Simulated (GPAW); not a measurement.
Some values are withheld and marked by numbers in brackets.

```
2H-MoSTe monolayer in an electric field
1.0
     3.36262    0.00000    0.00000
    -1.68131    2.91212    0.00000
     0.00000    0.00000   19.37310
Te Mo S
1 1 1
Direct
  0.33333 0.66666 0.41294
  0.00000 0.00000 0.51101
  0.33333 0.66666 0.58706
# method: GPAW, PAW setups; slab in vacuum (and 2 further levels or steps)
# program: GPAW 26.7.0
# settings of one run: mode pw, cutoff 400 eV, PBE, k mesh (9, 9), fermi-dirac smearing, smearing width 0.05 eV, nbands 160, dipole on, probe 5.8 Å, vac 8 Å
# cost: 10 runs, 9.5 min in all on 1 thread of Arm Neoverse V1, shared host (the runs of this entry)
# notes: The levels nearest the Fermi level on the mesh lie 1.01 eV apart, so the slab is gapped there: the smearing puts the Fermi level inside the gap, and from either face the ionisation energy is the work function plus 0.50 eV. Both are Kohn-Sham levels on the mesh, and semilocal gaps are too small, so the affinity tends to come out too large and the ionisation energy too small. The relaxation of atoms and cell ran in a fully periodic cell without the dipole layer, so the atoms of this polar layer felt a small spurious field. The layer’s cell and atoms come from the relaxation; spin-orbit coupling and temperature are left out.
# work function, upper and lower face (Fermi level placed in the gap by the smearing): 5.368 and 3.906 eV
# ionisation energy from the upper face (highest filled level on the mesh): 5.87 eV
# electron affinity from the upper face (lowest empty Kohn-Sham level on the mesh): 4.86 eV
# dipole along the normal: -0.0794 e Å
# induced dipole per field: [1]
# out-of-plane polarisability per area, α/(ε0 A): 5.70 Å
```

Fill in the bracketed values.

[1] induced dipole per field (2H-MoSTe monolayer): 0.308 e Å per V/Å. The field induces 0.308 e Å per V/Å, a polarisable thickness α/(ε0 A) of 5.70 Å beside 3.37 Å between the outermost nuclei. A perfect conductor would give the distance between its two image planes; a dielectric of thickness t gives t(1 - 1/ε).

[Logs are printed without paths, hosts, clocks, repeated set-up lines and the standing remarks that a program may print on its own settings, such as how far it seeks lower states.]

[Hosts, paths, dates, database ids (printed as entryN), source tags and the programs' standing remarks are cut or masked in the printed files.]
